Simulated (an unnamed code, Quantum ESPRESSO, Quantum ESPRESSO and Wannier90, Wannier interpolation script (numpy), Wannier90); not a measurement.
**Spin Hall response of 2H NiTe2 monolayer**

Aim: the intrinsic spin Hall conductivity of 2H NiTe2 monolayer and its change with filling.

Program: Quantum ESPRESSO and Wannier90. Level of theory: PBE, plane waves, spinors with spin–orbit coupling; Wannier interpolation. Results are calculated unless marked as measured.

## (1) Set-up

The cell holds 3 atoms: 1 Ni and 2 Te. Its edges and angles: a = 3.338 Å, b = 3.338 Å, c = 16.390 Å, α = 90.0°, β = 90.0°, γ = 120.0°. own sheet built from covalent radii, 13 A of vacuum; start for a relaxation. Vacuum lies along c.

 

## (2) Coarse relaxation

The built sheet is only a guess, so atoms and in-plane cell are relaxed first, cheaply: no spin–orbit coupling and a coarse mesh. The height of the cell is held.

input.yaml reads:

```yaml
crystal:
  lattice:
    - [3.33788, 0.0, 0.0]
    - [-1.66894, 2.890689, 0.0]
    - [0.0, 0.0, 16.39]
  atoms:
    - { symbol: Ni, position: [0.0, 0.0, 0.5] }
    - { symbol: Te, position: [0.33333333, 0.66666667, 0.6035198] }
    - { symbol: Te, position: [0.33333333, 0.66666667, 0.3964802] }
kpoints:
  mp_grid: { grid: [6, 6, 1] }
scf:
  occupations: { method: fermi_dirac, width: 0.05 }
  max_iter: 100
  lower_state_search: "off"
hamiltonian:
  xc: pbe
  pseudopotentials: { kind: paw, paw: { folder: soft_1 } }
relax:
  adjacent_minimum: "off"
  f_tol: 0.05
  max_steps: 40
  cell: { fix: [c, alpha, beta] }
```

On the command line:

```
$ dft run input.yaml --threads 4 --pin off --max-ram 10240MiB --backend cpu --events-out ev --progress --plain --runs-dir out
```

Numbers of over 12 decimals in the logs are rounded to 6 here.

The program printed:

```text
Engine: dft, x86_64-unknown-linux-gnu
Pseudopotentials: kind: paw
Pseudopotential: Ni, paw, valence charge 18, recommended cutoff 420 eV (normal), soft_1/Ni.paw
Pseudopotential: Te, paw, valence charge 16, recommended cutoff 420 eV (normal), soft_1/Te.paw
Functional definition: PBE
  parameter kappa = 0.804
  parameter beta = 0.066725
  exchange = pbe_x(kappa = kappa, mu = beta*pi^2/3)
[...]
F+E_penalty+E_count = -19799.99856487 eV   max|allowed force component| = 1.795e-3 eV/Å   (the final SCF, on the basis selected at the relaxed cell)
  cell:  # Å, volume = 193.2798 Å³
    - [3.690102, 0, 0.0]
    - [-1.845051, 3.195722, 0.0]
    - [0.0, 0.0, 16.39]
  atoms:
    - { symbol: Ni, position: [3.700743442989875e-17, 3.2895496857430816e-17, 0.5] }
    - { symbol: Te, position: [0.333333, 0.666667, 0.590750] }
    - { symbol: Te, position: [0.333333, 0.666667, 0.409250] }
[key lines of the parts left out:]
SCF converged after 9 iterations
Free energy (F): -19799.998565 eV
Fermi energy:    1.832950 eV
P = ⅓ Tr σ = 0.0211 GPa (0.211 kbar)
```

It took 8.4 s on 4 threads of Intel Xeon Platinum 8375C at 2.90GHz (Ice Lake), shared host; peak memory 0.53 GiB; 28 s of CPU time.

The steps of the relaxation:

```
step  energy less that of the first step (eV)  largest force component (eV/Å)  pressure (GPa)  volume (Å³)
   1                                   0.0000                          0.4514            2.65       158.14
   2                                  -0.1584                          0.5429           -0.29       173.91
   3                                  -0.3409                          0.4225           -0.59       190.46
   4                                  -0.2999                          0.5484            0.31       202.07
   5                                  -0.3593                          0.0150           -0.15       193.31
   6                                  -0.3602                          0.0004           -0.01       191.88
  7*                                  -0.3718                          0.0038            0.11       191.88
   8                                  -0.3725                          0.0019            0.02       193.28
  9*                                  -0.3727                          0.0018            0.02       193.28
```

Relaxation steps marked * repeat the geometry before them on a plane-wave basis chosen anew for their cell, so energy and pressure can jump there. Relaxation step 4 was tried and not accepted.

The run keeps the 12 symmetry operations that it works with, so distortions that break them were not tested.

```
cell as run  before  after   change
      a (Å)   3.338  3.690  +10.6 %
      b (Å)   3.338  3.690  +10.6 %
```

The atoms that moved most (Å, along periodic axes as changes of fractional coordinates times the final cell, across vacuum about the mean position):

```
atom     dx     dy      dz  length
 Te3  0.000  0.000   0.209   0.209
 Te2  0.000  0.000  -0.209   0.209
```

The relaxed structure:

```cif
data_structure
_symmetry_space_group_name_H-M 'P 1'
_symmetry_Int_Tables_number 1
_cell_length_a 3.6901
_cell_length_b 3.6901
_cell_length_c 16.3900
_cell_angle_alpha 90.000
_cell_angle_beta 90.000
_cell_angle_gamma 120.000
_cell_volume 193.28
loop_
_atom_site_label
_atom_site_type_symbol
_atom_site_fract_x
_atom_site_fract_y
_atom_site_fract_z
_atom_site_occupancy
Ni1 Ni 0.00000 0.00000 0.50000 1
Te2 Te 0.33333 0.66667 0.59075 1
Te3 Te 0.33333 0.66667 0.40925 1
```

## (3) Relaxation

A finer mesh and a tighter force limit carry the relaxation on; a new start also renews the basis for the changed cell.

input.yaml, the sections that differ from step 2:

```yaml
crystal:
  lattice:
    - [3.6901023041, 0.0, 0.0]
    - [-1.8450511521, 3.1957223379, 0.0]
    - [0.0, 0.0, 16.39]
  atoms:
    - { symbol: Ni, position: [0.0, 0.0, 0.5] }
    - { symbol: Te, position: [0.3333333333, 0.6666666667, 0.5907496882] }
    - { symbol: Te, position: [0.3333333333, 0.6666666667, 0.4092503118] }
kpoints:
  mp_grid: { grid: [8, 8, 1] }
relax:
  adjacent_minimum: "off"
  f_tol: 0.01
  max_steps: 60
  cell: { fix: [c, alpha, beta] }
# scf, hamiltonian: as in step 2
```

The program printed:

```text
[...]
Crystal: 3 atoms, lattice volume = 193.280 Å³
Basis set: ecut = 420 eV, 3775 PW (Γ), exchange–correlation on 50×50×240 points (8 copies of the dense FFT grid, shifted against one another)
Bands: 30, of which v1, the nominal top of the filled ones, is band 25 counted from 1 (24 counted from 0)
Symmetry: 12 space group operations
[...]
k-points: 10 of 64 (time reversal used)
[...]
P = ⅓ Tr σ = 0.0196 GPa (0.196 kbar)
--- Relaxed structure (4 steps of the walk, 4 accepted, 1 SCFs on fresh bases) ---
[...]
cell:  # Å, volume = 197.2057 Å³
    - [3.727391, 2.9159318556944597e-11, 0]
    - [-1.863695, 3.228015, 0]
    - [0, 0, 16.39]
  atoms:
    - { symbol: Ni, position: [0, -2.878355989888597e-17, 0.500000] }
    - { symbol: Te, position: [0.333333, 0.666667, 0.588824] }
    - { symbol: Te, position: [0.333333, 0.666667, 0.411176] }
[key lines of the parts left out:]
SCF converged after 8 iterations
Free energy (F): -19800.030133 eV
Fermi energy:    1.693370 eV
```

Wall time 5.7 s (4 threads); peak memory 0.54 GiB.

The steps of the relaxation:

```
step  energy less that of the first step (eV)  largest force component (eV/Å)  pressure (GPa)  volume (Å³)
   1                                   0.0000                          0.1443           -0.04       193.28
   2                                  -0.0038                          0.1563            0.32       196.42
   3                                  -0.0059                          0.0146            0.08       196.42
   4                                  -0.0061                          0.0003            0.02       197.21
  5*                                  -0.0065                          0.0005            0.02       197.21
```

Relaxation steps marked * repeat the geometry before them on a plane-wave basis chosen anew for their cell, so energy and pressure can jump there.

Forces are held to the 12 operations that the run works with; a distortion that breaks them can't arise in this run.

```
cell as run  before  after  change
      a (Å)   3.690  3.727  +1.0 %
      b (Å)   3.690  3.727  +1.0 %
```

The atoms that moved most (Å, along periodic axes as changes of fractional coordinates times the final cell, across vacuum about the mean position):

```
atom     dx     dy      dz  length
 Te2  0.000  0.000  -0.032   0.032
 Te3  0.000  0.000   0.032   0.032
```

Final coordinates:

```xyz
3
Lattice="3.7274 0.0000 0.0000 -1.8637 3.2280 0.0000 0.0000 0.0000 16.3900" Properties=species:S:1:pos:R:3
Ni    0.0000    0.0000    8.1950
Te    0.0000    2.1520    9.6508
Te    0.0000    2.1520    6.7392
```

The relaxations use PAW potentials, the runs below norm-conserving ones.

## (4) Self-consistent run

Without spin–orbit coupling the spin Hall conductivity of a non-magnetic crystal vanishes, so the run uses two-component states. It also sets the energy scale for the windows of the Wannier step.

scf.in reads:

```
&control
  calculation = 'scf', prefix = 'w', outdir = './tmp', pseudo_dir = './pseudo'
/
&system
  ibrav = 0, nat = 3, ntyp = 2
  ecutwfc = 83
  occupations = 'smearing', smearing = 'gauss', degauss = 0.009996
  nbnd = 59
  noncolin = .true., lspinorb = .true.
/
&electrons
  conv_thr = 1e-09, mixing_beta = 0.4, mixing_mode = 'local-TF', electron_maxstep = 100
/
CELL_PARAMETERS angstrom
 3.72739054 0.00000000 0.00000000
 -1.86369527 3.22801490 -0.00000000
 0.00000000 0.00000000 16.39000000
ATOMIC_SPECIES
 Ni 1.0 Ni.upf
 Te 1.0 Te.upf
ATOMIC_POSITIONS crystal
 Ni 0.00000000 -0.00000000 0.50000000
 Te 0.33333333 0.66666667 0.58882367
 Te 0.33333333 0.66666667 0.41117633
K_POINTS automatic
 7 7 1 0 0 0
```

On the command line:

```
$ OMP_NUM_THREADS=1 mpirun -n 4 pw.x -nk 4 -in scf.in > scf.out
```

The program printed:

```text
[excerpt: banner, timings and solver notes left out]
Program PWSCF v.7.5 starts
     bravais-lattice index     =            0
     lattice parameter (alat)  =       7.0437  a.u.
     unit-cell volume          =    1330.8098 (a.u.)^3
     number of atoms/cell      =            3
     number of atomic types    =            2
     number of electrons       =        50.00
     number of Kohn-Sham states=           59
     kinetic-energy cutoff     =      83.0000  Ry
     charge density cutoff     =     332.0000  Ry
     scf convergence threshold =      1.0E-09
     mixing beta               =       0.4000
     number of iterations used =            8  local-TF  mixing
     Exchange-correlation= PBE
                           (   1   4   3   4   0   0   0)
     Non magnetic calculation with spin-orbit
     celldm(1)=   7.043747  celldm(2)=   0.000000  celldm(3)=   0.000000
     celldm(4)=   0.000000  celldm(5)=   0.000000  celldm(6)=   0.000000
     crystal axes: (cart. coord. in units of alat)
               a(1) = (   1.000000   0.000000   0.000000 )
               a(2) = (  -0.500000   0.866025  -0.000000 )
               a(3) = (   0.000000   0.000000   4.397178 )
     reciprocal axes: (cart. coord. in units 2 pi/alat)
               b(1) = (  1.000000  0.577350 -0.000000 )
               b(2) = (  0.000000  1.154701  0.000000 )
               b(3) = ( -0.000000  0.000000  0.227419 )
     PseudoPot. # 1 for Ni read from file:
     ./pseudo/Ni.upf
     Pseudo is Norm-conserving + core correction, Zval = 18.0
     Generated using ONCVPSP code by D. R. Hamann
     PseudoPot. # 2 for Te read from file:
     ./pseudo/Te.upf
     Pseudo is Norm-conserving + core correction, Zval = 16.0
     Generated using ONCVPSP code by D. R. Hamann
     atomic species   valence    mass     pseudopotential
     Ni               18.00     1.00000     Ni( 1.00)
     Te               16.00     1.00000     Te( 1.00)
     12 Sym. Ops. (no inversion) found
   Cartesian axes
     site n.     atom                  positions (alat units)
         1        Ni     tau(   1) = (   0.0000000   0.0000000   2.1985890  )
         2        Te     tau(   2) = (  -0.0000000   0.5773503   2.5891625  )
         3        Te     tau(   3) = (  -0.0000000   0.5773503   1.8080155  )
     number of k points=     8  Gaussian smearing, width (Ry)=  0.0100
                       cart. coord. in units 2pi/alat
        k(    1) = (   0.0000000   0.0000000   0.0000000), wk =   0.0204082
[... cut ...]
    -3.6914  -3.6469  -2.6041  -2.5697  -2.0628  -1.9917  -1.3661  -1.2984
    -1.2828  -1.1704  -0.2867  -0.1934   0.0818   0.0833   0.3171   0.3665
     0.8051   0.8649   2.1224   2.2237   2.9045   2.9204   5.4370   5.4835
     7.0444   7.1060   7.3350
          k = 0.1429 0.5774 0.0000 ( 17000 PWs)   bands (ev):
  -101.5016-101.5016 -63.3852 -63.3852 -61.2876 -61.2876 -61.0472 -61.0472
   -36.4962 -36.4960 -36.4775 -36.4772 -36.4497 -36.4496 -36.4465 -36.4463
   -35.0455 -35.0453 -35.0190 -35.0186 -35.0019 -35.0016 -34.9976 -34.9972
   -34.9747 -34.9744 -34.9720 -34.9719 -10.4321 -10.4284  -8.5493  -8.5484
    -4.2650  -4.2138  -2.7386  -2.6470  -2.1860  -2.1701  -1.5132  -1.4242
    -1.3737  -1.2588  -0.2556  -0.2173  -0.1650  -0.0757   0.0745   0.1649
     0.6796   0.7998   2.0806   2.1614   3.2522   3.2777   4.8247   4.8660
     7.0119   7.0235   7.6929
          k = 0.2857 0.4949 0.0000 ( 17026 PWs)   bands (ev):
  -101.5016-101.5016 -63.3853 -63.3853 -61.2877 -61.2877 -61.0474 -61.0473
   -36.4962 -36.4959 -36.4776 -36.4771 -36.4496 -36.4494 -36.4465 -36.4461
   -35.0454 -35.0452 -35.0191 -35.0185 -35.0018 -35.0014 -34.9976 -34.9970
   -34.9747 -34.9743 -34.9719 -34.9718 -10.3696 -10.3639  -8.4909  -8.4896
    -3.8758  -3.7163  -2.6388  -2.6157  -2.4302  -2.3938  -2.1572  -2.0325
    -1.5564  -1.3218  -0.3339  -0.3174  -0.1484  -0.1012   0.0065   0.1026
     0.7527   0.8955   1.4937   1.5992   3.3180   3.3464   5.3805   5.4103
     6.3529   6.3844   8.1341
     the Fermi energy is     1.9076 ev
!    total energy              =    -754.78717615 Ry
     estimated scf accuracy    <          5.5E-10 Ry
     smearing contrib. (-TS)   =      -0.00069356 Ry
     internal energy E=F+TS    =    -754.78648259 Ry
     The total energy is F=E-TS. E is the sum of the following terms:
     one-electron contribution =   -2436.65397045 Ry
     hartree contribution      =    1221.30154958 Ry
     xc contribution           =    -141.33852989 Ry
     ewald contribution        =     601.90446816 Ry
     convergence has been achieved in  15 iterations
     XML data file, charge density, pseudopotentials, collected wavefunctions
     Called by init_run:
     Called by electrons:
     Called by c_bands:
     Called by *egterg:
     Called by h_psi:
     General routines
     Parallel routines
=------------------------------------------------------------------------------=
   JOB DONE.
=------------------------------------------------------------------------------=
=------------------------------------------------------------------------------=
   JOB DONE.
=------------------------------------------------------------------------------=
```

Read from the output:

```
Fermi energy : 1.908 eV
```

The run, held to time reversal, converged; its Fermi energy lies at 1.91 eV on this program's zero.

## (5) States along a path

A path that lies mostly off the mesh serves as the test of the interpolation.

bands.in reads:

```
&control
  calculation = 'bands', prefix = 'w', outdir = './tmp', pseudo_dir = './pseudo', verbosity = 'low'
/
&system
  ibrav = 0, nat = 3, ntyp = 2
  ecutwfc = 83
  occupations = 'smearing', smearing = 'gauss', degauss = 0.009996
  nbnd = 59
  noncolin = .true., lspinorb = .true.
/
&electrons
  conv_thr = 1e-09, mixing_beta = 0.4, mixing_mode = 'local-TF', electron_maxstep = 100, diago_full_acc = .true.
/
CELL_PARAMETERS angstrom
 3.72739054 0.00000000 0.00000000
 -1.86369527 3.22801490 -0.00000000
 0.00000000 0.00000000 16.39000000
ATOMIC_SPECIES
 Ni 1.0 Ni.upf
 Te 1.0 Te.upf
ATOMIC_POSITIONS crystal
 Ni 0.00000000 -0.00000000 0.50000000
 Te 0.33333333 0.66666667 0.58882367
 Te 0.33333333 0.66666667 0.41117633
K_POINTS crystal_b
4
 0.00000000 0.00000000 0.00000000 10
 0.50000000 -0.00000000 0.00000000 10
 0.33333333 0.33333333 0.00000000 10
 0.00000000 0.00000000 0.00000000 10
```

On the command line:

```
$ OMP_NUM_THREADS=1 mpirun -n 4 pw.x -nk 4 -in bands.in > bands.out
```

The program printed:

```text
[excerpt: banner, timings and solver notes left out]
[banner, memory and clock lines left out]
     bravais-lattice index     =            0
     lattice parameter (alat)  =       7.0437  a.u.
     unit-cell volume          =    1330.8098 (a.u.)^3
     number of atoms/cell      =            3
     number of atomic types    =            2
     number of electrons       =        50.00
     number of Kohn-Sham states=           59
     kinetic-energy cutoff     =      83.0000  Ry
     charge density cutoff     =     332.0000  Ry
     Exchange-correlation= PBE
[...]
-36.4971 -36.4971 -36.4779 -36.4779 -36.4532 -36.4532 -36.4496 -36.4496
   -35.0477 -35.0477 -35.0179 -35.0179 -35.0042 -35.0042 -34.9967 -34.9967
   -34.9801 -34.9801 -34.9782 -34.9782 -11.8783 -11.8783  -9.8350  -9.8350
    -3.6186  -3.6186  -1.2235  -1.2235  -1.1145  -1.1145  -0.7797  -0.7797
    -0.5986  -0.5986   0.1250   0.1250   0.8240   0.8240   2.5684   2.5684
     2.9486   2.9486   2.9660   2.9660   3.6949   3.6949   5.0640   5.0640
     5.8187   5.8187   5.8370
     XML data file, pseudopotentials, collected wavefunctions
```

## (6) States on the Wannier mesh

This interface needs every point of a uniform mesh, without symmetry, and many empty states for the outer window.

nscf.in reads:

```
&control
  calculation = 'nscf', prefix = 'w', outdir = './tmp', pseudo_dir = './pseudo', verbosity = 'low'
/
&system
  ibrav = 0, nat = 3, ntyp = 2
  ecutwfc = 83
  occupations = 'smearing', smearing = 'gauss', degauss = 0.009996
  nbnd = 122
  noncolin = .true., lspinorb = .true.
  nosym = .true., noinv = .true.
/
&electrons
  conv_thr = 1e-09, mixing_beta = 0.4, mixing_mode = 'local-TF', electron_maxstep = 100, diago_full_acc = .true.
/
CELL_PARAMETERS angstrom
 3.72739054 0.00000000 0.00000000
 -1.86369527 3.22801490 -0.00000000
 0.00000000 0.00000000 16.39000000
ATOMIC_SPECIES
 Ni 1.0 Ni.upf
 Te 1.0 Te.upf
ATOMIC_POSITIONS crystal
 Ni 0.00000000 -0.00000000 0.50000000
 Te 0.33333333 0.66666667 0.58882367
 Te 0.33333333 0.66666667 0.41117633
K_POINTS crystal
16
 0.0000000000 0.0000000000 0.0000000000 0.06250000
 0.0000000000 0.2500000000 0.0000000000 0.06250000
 0.0000000000 0.5000000000 0.0000000000 0.06250000
 ... (the rest of the uniform mesh)
```

On the command line:

```
$ OMP_NUM_THREADS=1 mpirun -n 4 pw.x -nk 4 -in nscf.in > nscf.out
```

The program printed:

```text
[excerpt: banner, timings and solver notes left out]
[banner, memory and clock lines left out]
     bravais-lattice index     =            0
     lattice parameter (alat)  =       7.0437  a.u.
     unit-cell volume          =    1330.8098 (a.u.)^3
     number of atoms/cell      =            3
     number of atomic types    =            2
     number of electrons       =        50.00
     number of Kohn-Sham states=          122
     kinetic-energy cutoff     =      83.0000  Ry
     charge density cutoff     =     332.0000  Ry
[...]
13.2350  13.2415  13.2805  13.2995  15.3006  15.3470  15.4204  15.4239
    16.0412  16.0940  16.3045  16.3517  16.5828  16.5844  16.8079  16.8101
    17.2190  17.2242  17.2367  17.2421  17.5412  17.5419  18.2396  18.2485
    18.6710  18.6746  19.7529  19.7663  20.2245  20.2312  20.3006  20.3012
    20.3921  20.3969
     the Fermi energy is     1.6953 ev
     (compare with:     1.9076 eV, computed in scf)
     XML data file, pseudopotentials, collected wavefunctions
```

## (7) Overlaps, projections and spin matrices

Overlaps between neighbouring points give spreads and the position operator; the spin matrices serve the spin current.

pw2wan.in reads:

```
&inputpp
  outdir = './tmp', prefix = 'w', seedname = 'w'
  write_mmn = .true., write_amn = .true., write_spn = .true., spn_formatted = .true.
/
```

On the command line:

```
$ OMP_NUM_THREADS=1 mpirun -n 4 pw2wannier90.x -in pw2wan.in > pw2wannier90.out
```

The program printed:

```text
[excerpt: banner, timings and solver notes left out]
[banner, memory and clock lines left out]
     Reading nscf_save data
     ./tmp/w.save/
     IMPORTANT: XC functional enforced from input :
     Exchange-correlation= PBE
                           (   1   4   3   4   0   0   0)
     Any further DFT definition will be discarded
     Please, verify this is what you really want
     Reading collected, re-writing distributed wavefunctions
      Spin CASE ( non-collinear )
  Wannier mode is: standalone
  -----------------
  *** Reading nnkp
  -----------------
[...]
0.000000    0.000000    2.198589  2  1  1    1.000000
[... cut ...]
  *** Compute  A projections
  Number of local k points =       16
  AMN calculated
  ---------------
  *** Compute  M
  ---------------
  Number of local k points =       16
  MMN calculated
  ------------------
  *** Compute  Spin
  ------------------
  Number of local k points =       16
  SPIN calculated
  *** Orbital terms are not computed
  *** SHC terms are not computed
  ----------------
  *** Write bands
  ----------------
  *** Plot info is not printed
  *** Parity info is not printed
  ------------
  *** Stop pp
  ------------
     Internal routines:
     Internal routines:
```

[end of part 1 of 3]

[Logs and program files are shortened in this print: banners, set-up blocks, solver, clock and traceback lines can be left out without a mark of their own.]

[Logs are printed without paths, hosts, clocks, repeated set-up lines and the standing remarks that a program may print on its own settings, such as how far it seeks lower states.]

[Hosts, paths, dates, database ids (printed as entryN), source tags and the programs' standing remarks are cut or masked in the printed files.]

[Where a cell is said to come from a database of computed structures, the database is the Materials Project.]

[Lattice constants of own cells that a recipe calls measured were typed without a cited source.]
